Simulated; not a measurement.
# MoSeS (2H monolayer (Janus)): the G0W0 gap against the k mesh

Wanted: mesh convergence of the gap correction in MoSeS (2H monolayer (Janus)).

Method: G0W0 on PBE, plane waves, PAW.

Report form: the programs' logs are mostly left out.

### Step 1. The starting structure

The cell holds 3 atoms: 1 Mo, 1 S and 1 Se. Cell: a = 3.252 Å, b = 3.252 Å, c = 29.700 Å, α = 90.0°, β = 90.0°, γ = 120.0°. Vacuum lies along c.

The structure was relaxed with PBE. The runs that relaxed it are not among those shown. The default PAW set here is soft_2. Its files were made with PBE. The Coulomb interaction is cut off across the vacuum.

### Step 2. The 3×3×1 mesh

Now the one-shot GW correction: screening in the RPA, then the self-energy of the levels asked for.

The input, input.yaml:

```yaml
crystal:
  lattice:
    - [3.2516375211, 0.0, 0.0]
    - [-1.6258187606, 2.8160006972, 0.0]
    - [0.0, 0.0, 29.7]
  atoms:
    - { symbol: Mo, position: [0.3333333333, 0.6666666667, 0.5029600237] }
    - { symbol: S, position: [0.6666666667, 0.3333333333, 0.5543890732] }
    - { symbol: Se, position: [0.6666666667, 0.3333333333, 0.4456109268] }
  periodic: [true, true, false]
kpoints:
  mp_grid: { grid: [3, 3, 1] }
hamiltonian:
  xc: pbe
scf:
  occupations: { method: fixed }
gw:
  n_empty_bands: 331
  ecut_chi: 66.0
  qp_bands: [v2, c2]
  qp_kpoints: band_edges
  screening: { model: contour_deformation }
```

Started as:

```console
> dft run input.yaml --threads 3 --pin off --max-ram 92160MiB --backend cuda --events-out ev --progress --plain --runs-dir out --devices 1 --max-vram 13GiB
```

Elapsed: 18 s, on 1 × NVIDIA H100 80GB HBM3 (shared by 6 runs) with 3 threads of AMD EPYC 7R13 (Zen 3), shared host; peak memory 1.2 GiB; 13 s of CPU time.

Numbers from this step:

| Item | Value |
| --- | --- |
| bands summed | 349 |
| plane waves in the screening matrix | 327 |
| q-points in the mesh | 9 |
| G0W0 gap on the mesh | 2.080 eV |
| k of the valence top | 0.3333, 0.3333, 0 |
| k of the conduction bottom | 0.3333, 0.3333, 0 |
| starting gap on the mesh | 1.531 eV |
| Z at the valence top | 0.6847 |
| Z at the conduction bottom | 0.6774 |
| least direct G0W0 gap on the computed points | 2.080 eV |

The gap on the mesh goes from 1.53 eV to 2.08 eV, a correction of +0.55 eV. Between the two edge states, bare exchange in place of the xc potential would open the gap by 5.84 eV, and correlation takes back 5.29 eV.

### Step 3. The 6×6×1 mesh

A second mesh at equal bands and cutoff isolates the sampling error.

input.yaml, as its differences from that of step 2:

```diff
@@ -11,3 +11,3 @@
 kpoints:
-  mp_grid: { grid: [3, 3, 1] }
+  mp_grid: { grid: [6, 6, 1] }
 hamiltonian:
```

It took 23 s on 1 × NVIDIA H100 80GB HBM3 (shared by 6 runs) with 3 threads; peak memory 1.5 GiB; 19 s of CPU time.

Numbers from this step:

```
bands summed                                 : 349
plane waves in the screening matrix          : 327
q-points in the mesh                         : 36
G0W0 gap on the mesh                         : 2.249 eV
k of the valence top                         : 0.3333, 0.3333, 0
k of the conduction bottom                   : 0.3333, 0.3333, 0
starting gap on the mesh                     : 1.549 eV
Z at the valence top                         : 0.7111
Z at the conduction bottom                   : 0.7064
least direct G0W0 gap on the computed points : 2.249 eV
```

Against the run with 3×3×1 mesh, 331 empty bands, screening to 66 eV, the gap moves by +0.17 eV.

### Step 4. The 9×9×1 mesh

input.yaml, as its differences from that of step 3:

```diff
@@ -11,3 +11,3 @@
 kpoints:
-  mp_grid: { grid: [6, 6, 1] }
+  mp_grid: { grid: [9, 9, 1] }
 hamiltonian:
```

Wall time 71 s (1 × NVIDIA H100 80GB HBM3 (shared by 6 runs) with 3 threads); peak memory 1.8 GiB.

Numbers from this step:

```yaml
bands_summed: 349
plane_waves_in_the_screening_matrix: 327
g0w0_gap_on_the_mesh: 2.258 eV
k_of_the_valence_top: 0.3333, 0.3333, 0
k_of_the_conduction_bottom: 0.3333, 0.3333, 0
starting_gap_on_the_mesh: 1.549 eV
least_direct_g0w0_gap_on_the_computed_points: 2.258 eV
```

Against the run with 6×6×1 mesh, 331 empty bands, screening to 66 eV, the gap moves by +0.009 eV.

### Step 5. The 12×12×1 mesh

input.yaml, as its differences from that of step 4:

```diff
@@ -11,3 +11,3 @@
 kpoints:
-  mp_grid: { grid: [9, 9, 1] }
+  mp_grid: { grid: [12, 12, 1] }
 hamiltonian:
```

It took 2.2 min on 1 × NVIDIA H100 80GB HBM3 (shared by 6 runs) with 3 threads; peak memory 2.2 GiB; 3.8 min of CPU time.

Numbers from this step:

```yaml
bands_summed: 349
plane_waves_in_the_screening_matrix: 327
g0w0_gap_on_the_mesh: 2.257 eV
k_of_the_valence_top: 0.3333, 0.3333, 0
k_of_the_conduction_bottom: 0.3333, 0.3333, 0
starting_gap_on_the_mesh: 1.549 eV
least_direct_g0w0_gap_on_the_computed_points: 2.257 eV
```

Against the run with 9×9×1 mesh, 331 empty bands, screening to 66 eV, the gap moves by −0.001 eV.

### Step 6. The meshes together

Times are wall times on 1 × NVIDIA H100 80GB HBM3 (shared by 6 runs) with 3 threads of AMD EPYC 7R13 (Zen 3), shared host, good to a factor of about two.

| mesh | points | irreducible | start (eV) | G0W0 (eV) | shift (eV) | mean of 1 + 4πα/V (set by the cell height) | time |
| --- | --- | --- | --- | --- | --- | --- | --- |
| 3×3×1 | 9 | 3 | 1.531 | 2.080 | +0.549 | 3.65 | 18 s |
| 6×6×1 | 36 | 7 | 1.549 | 2.249 | +0.700 | 3.24 | 23 s |
| 9×9×1 | 81 | 12 | 1.549 | 2.258 | +0.709 | 3.17 | 71 s |
| 12×12×1 | 144 | 19 | 1.549 | 2.257 | +0.707 | 3.16 | 2.2 min |

### Step 7. Outcome

* 3×3×1: 2.080 eV (shift +0.549)
* 6×6×1: 2.249 eV (shift +0.700)
* 9×9×1: 2.258 eV (shift +0.709)
* 12×12×1: 2.257 eV (shift +0.707)
* settings: PBE start, 331 empty bands, 66 eV

The shift is +0.55 eV on 3×3×1 and +0.71 eV on 12×12×1; the last step moves it by −0.001 eV. The mean of 1 + 4πα/V (set by the cell height) ranges from 3.16 to 3.65 and ends at 3.16; the coarsest mesh overstates it. On 12×12×1 the states that bound the G0W0 gap lie 1.565 eV apart in the start, so part of the shift is a change of edge. From 9 to 144 points the time grows 7.1-fold. Bands and cutoff are modest here, so the values stand off the basis limit. The many-body steps are scalar-relativistic: spin-orbit coupling is not in them.

[Paths, hosts, dates, memory and timing lines, banners, echoed tables and standing remarks are left out of the program output.]

[Logs are printed without paths, hosts, clocks, repeated set-up lines and the standing remarks that a program may print on its own settings, such as how far it seeks lower states.]

[Runs of the session that timed out or met a known fault of the program may be left out.]

[Cells called generated may have been cut or substituted from an entry of the Crystallography Open Database or the Materials Project.]

[Hosts, paths, dates, database ids (printed as entryN), source tags and the programs' standing remarks are cut or masked in the printed files.]
